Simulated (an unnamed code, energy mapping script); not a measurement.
# Spin model of NiC2S2N2 monolayer from collinear orders

Aim: the exchange couplings of NiC2S2N2 monolayer from the energies of a few collinear orders, and the ordering temperature that they give.

Method: LDA with U = 1.98 eV on Ni d, ortho-atomic projectors; plane waves, U on orthogonalised atomic orbitals unless named otherwise, collinear spin, no spin–orbit coupling, in the unnamed code.

## Step 1: The structure

The cell holds 7 atoms: 1 Ni, 2 S, 2 N and 2 C. Cell: a = 3.619 Å, b = 5.556 Å, c = 17.989 Å, α = 90.0°, β = 90.0°, γ = 109.0°. It derives from NiC2S2N2. one layer cut from the bulk crystal, unrelaxed, 15 A of vacuum. Vacuum lies along c.

As a file:

```cif
data_structure
_symmetry_space_group_name_H-M 'P 1'
_symmetry_Int_Tables_number 1
_cell_length_a 3.6189
_cell_length_b 5.5564
_cell_length_c 17.9890
_cell_angle_alpha 90.000
_cell_angle_beta 90.000
_cell_angle_gamma 109.005
_cell_volume 342.00
loop_
_atom_site_label
_atom_site_type_symbol
_atom_site_fract_x
_atom_site_fract_y
_atom_site_fract_z
_atom_site_occupancy
Ni1 Ni 0.00000 0.00000 0.50000 1
S2 S 0.57733 0.15465 0.58308 1
S3 S 0.42267 0.84535 0.41692 1
N4 N 0.83752 0.67504 0.55551 1
N5 N 0.16248 0.32496 0.44449 1
C6 C 0.27351 0.54702 0.43185 1
C7 C 0.72649 0.45298 0.56815 1
```

The U corrects the self-interaction that lets semilocal functionals spread d and f electrons too far. Its value here is typed, not computed.

## Step 2: Which atoms carry moments

One run in the crystal's own cell, under LDA with U = 4.8 eV on Ni d, ortho-atomic projectors, shows which elements keep a moment. Transition or f elements with 0.3 μB or more enter the spin model; moments induced on other atoms do not.

input.yaml reads:

```yaml
crystal:
  lattice:
    - [3.61889, 0.0, 0.0]
    - [-1.809445, 5.2535, 0.0]
    - [0.0, 0.0, 17.989047]
  atoms:
    - { symbol: Ni, position: [0.0, 0.0, 0.5], spin: 2.0 }
    - { symbol: S, position: [0.577327, 0.154654, 0.58308] }
    - { symbol: S, position: [0.422673, 0.845346, 0.41692] }
    - { symbol: "N", position: [0.83752, 0.67504, 0.555506] }
    - { symbol: "N", position: [0.16248, 0.32496, 0.444494] }
    - { symbol: C, position: [0.273509, 0.547018, 0.431851] }
    - { symbol: C, position: [0.726491, 0.452982, 0.568149] }
magnetization:
  spin_polarized: true
kpoints:
  mp_grid: { grid: [8, 8, 1] }
hamiltonian:
  xc: lda
  hubbard:
    sites: [{ species: Ni, l: d, u_eff: 4.8 }]
    projectors: ortho-atomic
scf:
  occupations: { method: fermi_dirac, width: 0.05 }
output:
  eigenvalues: true
```

The run is started by

```
$ dft run input.yaml --threads 4 --pin off --max-ram 8192MiB --backend cpu --events-out ev --progress --plain --runs-dir out
```

Numbers of over 12 decimals in the logs are rounded to 6 here.

What it wrote:

```text
Engine: dft, aarch64-unknown-linux-gnu
Pseudopotentials: kind: paw
Pseudopotential: Ni, paw, valence charge 18, recommended cutoff 420 eV (normal), Ni.paw
Pseudopotential: S, paw, valence charge 6, recommended cutoff 420 eV (normal), S.paw
Pseudopotential: N, paw, valence charge 5, recommended cutoff 420 eV (normal), N.paw
Pseudopotential: C, paw, valence charge 4, recommended cutoff 420 eV (normal), C.paw
Functional definition: SPW92
  exchange = slater_x
  correlation = pw_c
Crystal: 7 atoms, lattice volume = 342.005 Å³
Basis set: ecut = 420 eV, 6687 PW (Γ)
Bands: 32, of which v1, the nominal top of the filled ones, is band 24 counted from 1 (23 counted from 0)
Symmetry: 4 space group operations
Space group: C2/m (ITA 12), of the structure as read, at distance tolerance 7.0e-5 Å
Magnetic group: BNS 12.58 (UNI 65), of the structure as read, at distance tolerance 7.0e-5 Å
k-points: 21 of 64
Non-local potential: Ni, projectors of the file, l = 0: 3, l = 1: 2, l = 2: 3, l = 3: 1
Non-local potential: S, projectors of the file, l = 0: 2, l = 1: 2, l = 2: 2
Non-local potential: N, projectors of the file, l = 0: 2, l = 1: 2, l = 2: 1
Non-local potential: C, projectors of the file, l = 0: 2, l = 1: 2, l = 2: 1
PAW form: soft (Blöchl's): semilocal exchange-correlation on the pseudo side does not see the compensation charge
PAW frozen core: Ni, regenerated for the run's functional, and the local potential with it (the file was generated under x = pbe(κ = 0.804, μ = 0.219515), c = pbe(β = 0.066725))
PAW frozen core: S, regenerated for the run's functional, and the local potential with it (the file was generated under x = pbe(κ = 0.804, μ = 0.219515), c = pbe(β = 0.066725))
PAW frozen core: N, regenerated for the run's functional, and the local potential with it (the file was generated under x = pbe(κ = 0.804, μ = 0.219515), c = pbe(β = 0.066725))
PAW frozen core: C, regenerated for the run's functional, and the local potential with it (the file was generated under x = pbe(κ = 0.804, μ = 0.219515), c = pbe(β = 0.066725))
PAW one-centre angular grid: Ni, 590 points (default); XC on 64 Gauss nodes
PAW one-centre angular grid: S, 110 points (default); XC on 64 Gauss nodes
PAW one-centre angular grid: N, 110 points (default); XC on 64 Gauss nodes
PAW one-centre angular grid: C, 110 points (default); XC on 64 Gauss nodes
Initial density: superposition of atomic densities (neutral atoms: chi_scale 0, normalization atom)
Starting moments: Σ|m| = 2 μB on 1 of 7 sites
Initial wavefunctions: pseudopotential atomic-orbital guess
Functional: x = slater, c = lda
[...]
SCF iter  25: F=-8742.133000 eV  HF=-8742.133000 eV  |F-HF|=1.47e-9  |Δ(HF+E_count)|=   6.37e-8  Δρ=5.44e-7 (↑2.86e-7 ↓5.44e-7)  dr2=2.43e-9  dr2_m=9.03e-11  M=2.000 μB ∫|m|=2.110 μB  β_m=1.00  ethr=3.09e-11  ⟨swp⟩=1.1  Hψ=3790  notcnv=0  κ⁻¹=1.3e-3(r=2)
iter 26 met the thresholds in force, and the SCF goes on: an eigenvalue changes by 1.73 meV, over its tolerance of 1.00 meV (output.eigenvalues, Limitations)
SCF iter  26: F=-8742.133000 eV  HF=-8742.133000 eV  |F-HF|=1.27e-11  |Δ(HF+E_count)|=  6.55e-11  Δρ=2.89e-7 (↑1.62e-7 ↓2.89e-7)  dr2=7.32e-10  dr2_m=3.08e-11  M=2.000 μB ∫|m|=2.110 μB  β_m=1.00  ethr=5.06e-12  ⟨swp⟩=1.0  Hψ=3484  notcnv=0  κ⁻¹=2.0e-4(r=3)
SCF iter  27: F=-8742.133000 eV  HF=-8742.133000 eV  |F-HF|=1.82e-10  |Δ(HF+E_count)|=  2.18e-10  Δρ=2.68e-7 (↑1.31e-7 ↓2.68e-7)  dr2=4.34e-10  dr2_m=3.00e-11  M=2.000 μB ∫|m|=2.110 μB  ethr=1.52e-12  ⟨swp⟩=1.0  Hψ=3586  notcnv=0
SCF 1 converged in 27 iterations: F = -8742.133000 eV  dr2 = 4.34e-10
[...]
SCF converged after 27 iterations
an eigenvalue changed by more than its tolerance at an iteration that met the thresholds in force, so the SCF went on 4 times, its first undamped step at iteration 23: the last check found none over its tolerance
Magnetization: 2.0000 μB (25.0000 up, 23.0000 down)
Absolute magnetization: 2.1093 μB (∫|ρ↑−ρ↓|, with the PAW one-centre terms)
Spin contamination: 0.0077 ħ² per cell (⟨S²⟩ above its minimum at these occupations)
Per-site moments (μB) at R_I (Å): [(1.398672, 0.815818), (0.052330, 0.655922), (0.052330, 0.655922), (0.050381, 0.490275), (0.050381, 0.490275), (-0.00193928, 0.490275), (-0.00193928, 0.490275)]
Free energy (F): -8742.133000 eV
Harris-Foulkes:  -8742.133000 eV  (|F-HF|=1.82e-10)
Internal energy: -8742.132996 eV  (E = F + TS)
E sigma→0 (E₀):  -8742.132998 eV
Entropy (-TS):   -0.000004 eV (-0.001 meV/atom)
Fermi energy:    -2.374365 eV
--- Per-component energies (eV) ---
  E_band       = -979.191023
  E_kinetic    = 924.452636
  E_local      = -26685.699461  (includes V_loc(G=0)·N_el)
  E_nonlocal   = 857.579070
  E_hartree    = 12539.226160
  E_xc         = -481.131310
  E_vxc        = -542.022700  (∫ρ·V_xc dr)
  E_hubbard    = 1.283291  (on-site DFT+U / exact-exchange correction)
  E_vhub       = -17.893151  (the Hubbard potential's part of the band-sum identity)
  E_paw        = -3122.556197  (= ΣΔE_a)
  E_vpaw       = -594.059818  (= ΣTr[D̂ρ^β])
  E_aug_tail   = 0.000654  (compensation charges beyond the density's cutoff)
  E_ewald      = 7223.685891
  E_core_change = 1.026269  (= ΣΔE_core)
  E_smearing   = -0.000004  (= −TS)
  E_closure    = -0.000000  (closes the sum)
  Σ components = -8742.133000   (vs F -8742.133000, Δ=0.00e0)
--- Band table (eV; the first three rows and the last of 42) ---
  k-point 0 ↑: bands = [... 20 lower, -5.5919, -4.4888, -4.4569, -3.3153, -2.9274, 0.6897, 1.1928, 1.9293, ... 4 higher]
  k-point 1 ↑: bands = [... 20 lower, -5.7172, -4.3632, -4.2960, -3.3550, -2.9245, 0.6807, 1.2883, 2.0393, ... 4 higher]
  k-point 2 ↑: bands = [... 20 lower, -5.8120, -4.2423, -3.8776, -3.4795, -2.9148, 0.8049, 1.4842, 1.9576, ... 4 higher]
  k-point 20 ↓: bands = [... 20 lower, -4.8416, -4.3696, -4.1308, -1.5657, -1.0703, 0.9027, 0.9835, 1.3323, ... 4 higher]
Occupation matrices written to <dir>
```

Elapsed: 20 s, on 4 threads of Arm Neoverse V1, shared host; peak memory 0.92 GiB.

Spin moment in the sphere by atom:

| atom | spin moment in the sphere (μB) |
| --- | --- |
| Ni1 | 1.40 |
| S2 | 0.05 |
| S3 | 0.05 |
| N4 | 0.05 |
| N5 | 0.05 |
| C6 | 0.00 |
| C7 | 0.00 |

The run ends ferromagnetic; Ni carries the moments.

## Step 3: Seed run in the crystal's own cell

A corrected shell can settle in several orbital fillings. One parallel run, with an occupation width a fifth wider than the orders use, therefore is to supply the occupation matrices. All orders start from them.

Changes to input.yaml since step 2:

```diff
@@ -16,3 +16,3 @@
 kpoints:
-  mp_grid: { grid: [8, 8, 1] }
+  mp_grid: { grid: [7, 7, 1] }
 hamiltonian:
@@ -20,6 +20,6 @@
   hubbard:
-    sites: [{ species: Ni, l: d, u_eff: 4.8 }]
+    sites: [{ species: Ni, l: d, u_eff: 1.98 }]
     projectors: ortho-atomic
 scf:
-  occupations: { method: fermi_dirac, width: 0.05 }
+  occupations: { method: fermi_dirac, width: 0.06 }
 output:
```

What it wrote:

```text
[...]
Crystal: 7 atoms, lattice volume = 342.005 Å³
Basis set: ecut = 420 eV, 6687 PW (Γ)
Bands: 32, of which v1, the nominal top of the filled ones, is band 24 counted from 1 (23 counted from 0)
Symmetry: 4 space group operations
[...]
k-points: 16 of 49
[...]
Starting moments: Σ|m| = 2 μB on 1 of 7 sites
[...]
SCF iter   1: F=—  HF=-8746.036852 eV  |F-HF|=—  |Δ(HF+E_count)|=         —  Δρ=4.17e-2 (↑2.93e-2 ↓4.17e-2)  dr2=1.40e1  dr2_m=1.06e0  M=1.840 μB ∫|m|=1.887 μB  β_m=0.30  ethr=3.10e-3  ⟨swp⟩=8.4  Hψ=5553  notcnv=0
[...]
SCF iter  23: F=-8742.953167 eV  HF=-8742.953167 eV  |F-HF|=6.18e-11  |Δ(HF+E_count)|=  5.77e-10  Δρ=1.24e-7 (↑9.16e-8 ↓1.24e-7)  dr2=7.36e-11  dr2_m=2.36e-11  M=1.999 μB ∫|m|=2.123 μB  ethr=1.86e-12  ⟨swp⟩=1.0  Hψ=2832  notcnv=0
SCF 1 converged in 23 iterations: F = -8742.953167 eV  dr2 = 7.36e-11
[...]
SCF converged after 23 iterations
[...]
Magnetization: 1.9988 μB (24.9994 up, 23.0006 down)
Absolute magnetization: 2.1232 μB (∫|ρ↑−ρ↓|, with the PAW one-centre terms)
[...]
Per-site moments (μB) at R_I (Å): [(1.302178, 0.815818), (0.062313, 0.655922), (0.062313, 0.655922), (0.060863, 0.490275), (0.060863, 0.490275), (-0.0033045, 0.490275), (-0.0033045, 0.490275)]
Free energy (F): -8742.953167 eV
[...]
Internal energy: -8742.952627 eV  (E = F + TS)
E sigma→0 (E₀):  -8742.952897 eV
Entropy (-TS):   -0.000540 eV (-0.077 meV/atom)
Fermi energy:    -2.384963 eV
[...]
--- Band table (eV; the first three rows and the last of 32) ---
  k-point 0 ↑: bands = [... 20 lower, -5.0609, -4.4988, -4.4786, -2.8555, -2.7157, 0.7271, 1.1934, 1.9259, ... 4 higher]
  k-point 1 ↑: bands = [... 20 lower, -5.1752, -4.2235, -4.1694, -2.9487, -2.7344, 0.7163, 1.3265, 2.0642, ... 4 higher]
  k-point 2 ↑: bands = [... 20 lower, -5.0897, -3.9659, -3.6640, -3.2176, -2.7569, 0.9123, 1.5653, 1.8254, ... 4 higher]
  k-point 15 ↓: bands = [... 20 lower, -4.2234, -4.1314, -3.8786, -1.8413, -1.3397, 1.0382, 1.1936, 1.3449, ... 4 higher]
Occupation matrices written to <dir>
```

Elapsed: 15 s, on 4 threads; peak memory 0.85 GiB.

Read from the output:

```
final state                       : ferromagnetic
electrons in the corrected shells : 8.588 e
largest moment                    : 1.302 μB
```

## Step 4: Parallel start in cell A (14 atoms)

Each cell gets its own parallel run on the same mesh, so that most of the mesh error cancels in the differences.

input.yaml reads:

```yaml
crystal:
  lattice:
    - [1.809445, 5.2535, 0.0]
    - [-3.61889, 10.507, 0.0]
    - [0.0, 0.0, 17.989047]
  atoms:
    - { symbol: Ni, position: [0.0, 0.0, 0.5], spin: 2.0 }
    - { symbol: Ni, position: [0.0, 0.5, 0.5], spin: 2.0 }
    - { symbol: S, position: [0.577327, 0.7886635, 0.58308] }
    - { symbol: S, position: [0.577327, 0.2886635, 0.58308] }
    - { symbol: S, position: [0.422673, 0.2113365, 0.41692] }
    - { symbol: S, position: [0.422673, 0.7113365, 0.41692] }
    - { symbol: "N", position: [0.83752, 0.91876, 0.555506] }
    - { symbol: "N", position: [0.83752, 0.41876, 0.555506] }
    - { symbol: "N", position: [0.16248, 0.08124, 0.444494] }
    - { symbol: "N", position: [0.16248, 0.58124, 0.444494] }
    - { symbol: C, position: [0.273509, 0.1367545, 0.431851] }
    - { symbol: C, position: [0.273509, 0.6367545, 0.431851] }
    - { symbol: C, position: [0.726491, 0.8632455, 0.568149] }
    - { symbol: C, position: [0.726491, 0.3632455, 0.568149] }
magnetization:
  spin_polarized: true
kpoints:
  mp_grid: { grid: [7, 4, 1] }
hamiltonian:
  xc: lda
  hubbard:
    sites:
      - { species: Ni, l: d, u_eff: 1.98 }
      - { site: 0, l: d, u_eff: 1.98, starting_ns: [{ spin: up, occupation_matrix: ni1_major }, { spin: down, occupation_matrix: ni1_minor }] }
      - { site: 1, l: d, u_eff: 1.98, starting_ns: [{ spin: up, occupation_matrix: ni1_major }, { spin: down, occupation_matrix: ni1_minor }] }
    projectors: ortho-atomic
    occupation_matrices:
      ni1_major:
        matrix:
          - [0.987, 0.0, 0.002, -0.008, 0.0]
          - [0.0, 0.985, 0.0, 0.0, -0.004]
          - [0.002, 0.0, 0.987, 0.006, 0.0]
          - [-0.008, 0.0, 0.006, 0.979, 0.0]
          - [0.0, -0.004, 0.0, 0.0, 0.985]
      ni1_minor:
        matrix:
          - [0.971, 0.0, 0.03, -0.035, 0.0]
          - [0.0, 0.58, 0.0, 0.0, 0.237]
          - [0.03, 0.0, 0.571, 0.311, 0.0]
          - [-0.035, 0.0, 0.311, 0.734, 0.0]
          - [0.0, 0.237, 0.0, 0.0, 0.81]
scf:
  occupations: { method: fermi_dirac, width: 0.05 }
output:
  eigenvalues: true
  write_density: true
  write_potential: true
  elf: true
  volumetric_format: npy
```

What it wrote:

```text
[...]
Crystal: 14 atoms, lattice volume = 684.010 Å³
Basis set: ecut = 420 eV, 13381 PW (Γ)
Bands: 64, of which v1, the nominal top of the filled ones, is band 48 counted from 1 (47 counted from 0)
Symmetry: 4 space group operations
[...]
k-points: 15 of 28
[...]
Starting moments: Σ|m| = 4 μB on 2 of 14 sites
[...]
SCF iter   1: F=—  HF=-17492.902968 eV  |F-HF|=—  |Δ(HF+E_count)|=         —  Δρ=3.83e-2 (↑2.95e-2 ↓3.83e-2)  dr2=2.63e1  dr2_m=1.57e0  M=3.940 μB ∫|m|=4.018 μB  β_m=0.30  ethr=3.10e-3  ⟨swp⟩=8.2  Hψ=9735  notcnv=0  defer=6
[...]
SCF iter  21: F=-17485.906106 eV  HF=-17485.906106 eV  |F-HF|=5.83e-8  |Δ(HF+E_count)|=   7.43e-9  Δρ=2.35e-6 (↑9.28e-7 ↓2.35e-6)  dr2=5.93e-8  dr2_m=3.50e-9  M=3.999 μB ∫|m|=4.248 μB  ethr=1.62e-12  ⟨swp⟩=1.0  Hψ=6078  notcnv=0
SCF 1 converged in 21 iterations: F = -17485.906106 eV  dr2 = 5.93e-8
[...]
WARN: The output density's exchange-correlation potential varies sharply where the density is thin. Do not read a vacuum level from v_tot or v_xc, or from such a field of the output density. On a cell that repeats whose density bears no net charge and no dipole along the vacuum's axis use v_es (v_loc + v_h of the components); under efield.dipole_correction with no amplitude use v_es + v_field, which holds any externa [...]
SCF converged after 21 iterations
[...]
Magnetization: 3.9995 μB (49.9997 up, 46.0003 down)
Absolute magnetization: 4.2483 μB (∫|ρ↑−ρ↓|, with the PAW one-centre terms)
[...]
Per-site moments (μB) at R_I (Å): [(1.302567, 0.815818), (1.302567, 0.815818), (0.062364, 0.655922), (0.062364, 0.655922), (0.062364, 0.655922), (0.062364, 0.655922), (0.060903, 0.490275), (0.060903, 0.490275), (0.060903, 0.490275), (0.060903, 0.490275), (-0.00330816, 0.490275), (-0.00330816, 0.490275), (-0.00330816, 0.490275), (-0.00330816, 0.490275)]
Free energy (F): -17485.906106 eV
[...]
Internal energy: -17485.905863 eV  (E = F + TS)
E sigma→0 (E₀):  -17485.905985 eV
Entropy (-TS):   -0.000242 eV (-0.017 meV/atom)
Fermi energy:    -2.397000 eV
[...]
--- Specified on-site occupations, and those of the state reported ---
  electrons in the specified blocks: 17.1780 specified, 17.1759 found
  site 0 (l=d) ↑: largest change of an orbital's occupation 0.0010; electrons 4.9230 specified, 4.9232 found; spectral distance 0.0011
[...]
site 1 (l=d) ↓: largest change of an orbital's occupation 0.0007; electrons 3.6660 specified, 3.6647 found; spectral distance 0.0007
[...]
--- Band table (eV; the first three rows and the last of 30) ---
  k-point 0 ↑: bands = [... 44 lower, -4.4786, -4.4043, -3.4456, -2.8869, -2.8559, -2.7161, 0.7270, 0.7688, ... 12 higher]
  k-point 1 ↑: bands = [... 44 lower, -4.2880, -4.2554, -3.4052, -2.9843, -2.9367, -2.8342, 0.8129, 0.9186, ... 12 higher]
  k-point 2 ↑: bands = [... 44 lower, -4.1235, -4.1235, -3.3334, -3.3334, -2.8953, -2.8953, 0.9530, 0.9530, ... 12 higher]
  k-point 14 ↓: bands = [... 44 lower, -3.5129, -3.1885, -1.8417, -1.6903, -1.5311, -1.4090, 0.8469, 1.1214, ... 12 higher]
Occupation matrices written to <dir>
```

The job ended after 69 s (4 threads; peak memory 2.4 GiB; 4.6 min of CPU time).

Spin moment in the sphere by atom:

```
atom  spin moment in the sphere (μB)
 Ni1                            1.30
 Ni2                            1.30
  S3                            0.06
  S4                            0.06
  S5                            0.06
  S6                            0.06
  N7                            0.06
  N8                            0.06
  N9                            0.06
 N10                            0.06
 C11                            0.00
 C12                            0.00
 C13                            0.00
 C14                            0.00
```

The run ends ferromagnetic.

Spin density in the cb plane at fractional x = 0.000, with atoms of Ni within 0.2 Å of it.

Values in e/Å³, 13 rows by 16 columns, each cell a mean:
```
0.0 0.0 0.0 0.0 0.0 0.0 0.0 0.2 0.5 0.0 0.0 0.0 0.0 0.0 0.0 0.0
0.0 0.0 0.0 0.0 0.0 0.0 0.0 0.0 0.0 0.0 0.0 0.0 0.0 0.0 0.0 0.0
0.0 0.0 0.0 0.0 0.0 0.0 0.0 0.0 0.0 0.0 0.0 0.0 0.0 0.0 0.0 0.0
0.0 0.0 0.0 0.0 0.0 0.0 0.0 0.0 0.0 0.0 0.0 0.0 0.0 0.0 0.0 0.0
0.0 0.0 0.0 0.0 0.0 0.0 0.0 0.0 0.0 0.0 0.0 0.0 0.0 0.0 0.0 0.0
0.0 0.0 0.0 0.0 0.0 0.0 0.0 0.1 0.1 0.0 0.0 0.0 0.0 0.0 0.0 0.0
0.0 0.0 0.0 0.0 0.0 0.0 0.0 0.6 1.2 0.0 0.0 0.0 0.0 0.0 0.0 0.0
0.0 0.0 0.0 0.0 0.0 0.0 0.0 0.0 0.1 0.0 0.0 0.0 0.0 0.0 0.0 0.0
0.0 0.0 0.0 0.0 0.0 0.0 0.0 0.0 0.0 0.0 0.0 0.0 0.0 0.0 0.0 0.0
0.0 0.0 0.0 0.0 0.0 0.0 0.0 0.0 0.0 0.0 0.0 0.0 0.0 0.0 0.0 0.0
0.0 0.0 0.0 0.0 0.0 0.0 0.0 0.0 0.0 0.0 0.0 0.0 0.0 0.0 0.0 0.0
0.0 0.0 0.0 0.0 0.0 0.0 0.0 0.0 0.0 0.0 0.0 0.0 0.0 0.0 0.0 0.0
0.0 0.0 0.0 0.0 0.0 0.0 0.0 0.5 0.8 0.0 0.0 0.0 0.0 0.0 0.0 0.0
```
Columns run along c (18.0 Å), rows up along b (11.1 Å). Atoms in or near the plane, at fractional coordinates: Ni at (0.50, 0.00), Ni at (0.50, 0.50).

ELF in the cb plane at fractional x = 0.000, with atoms of Ni within 0.2 Å of it. It is the smooth field of the valence electrons, not physical close to the nuclei.

Ten even steps from '0' (0.00) to '9' (0.85), each cell a mean:
```
00000000000000000011245311000000000000000000
00000000000000001122122256410000000000000000
00000000000000012332113899841000000000000000
00000000000000011222104899852000000000000000
00000000000000001243102788741000000000000000
00000000000000001466410477631000000000000000
00000000000000002578730145420000000000000000
00000000000000013688861023211000000000000000
00000000000000013799972113321000000000000000
00000000000000001589731122221000000000000000
00000000000000000123223211100000000000000000
00000000000000000001357421000000000000000000
00000000000000000011245311000000000000000000
00000000000000001122122256410000000000000000
00000000000000012332113899841000000000000000
00000000000000011222104899852000000000000000
00000000000000001243102788741000000000000000
00000000000000001466410477631000000000000000
00000000000000002578730145420000000000000000
00000000000000013688861023211000000000000000
00000000000000013799972113321000000000000000
00000000000000001589731122221000000000000000
00000000000000000123223211100000000000000000
00000000000000000001357421000000000000000000
```
Columns run along c (18.0 Å), rows up along b (11.1 Å). Atoms in or near the plane, at fractional coordinates: Ni at (0.50, 0.00), Ni at (0.50, 0.50).

[end of part 1 of 2]

[Logs and program files are shortened in this print: banners, set-up blocks, solver, clock and traceback lines can be left out without a mark of their own.]

[Logs are printed without paths, hosts, clocks, repeated set-up lines and the standing remarks that a program may print on its own settings, such as how far it seeks lower states.]

[Hosts, paths, dates, database ids (printed as entryN), source tags and the programs' standing remarks are cut or masked in the printed files.]

[Where a cell is said to come from a database of computed structures, the database is the Materials Project.]
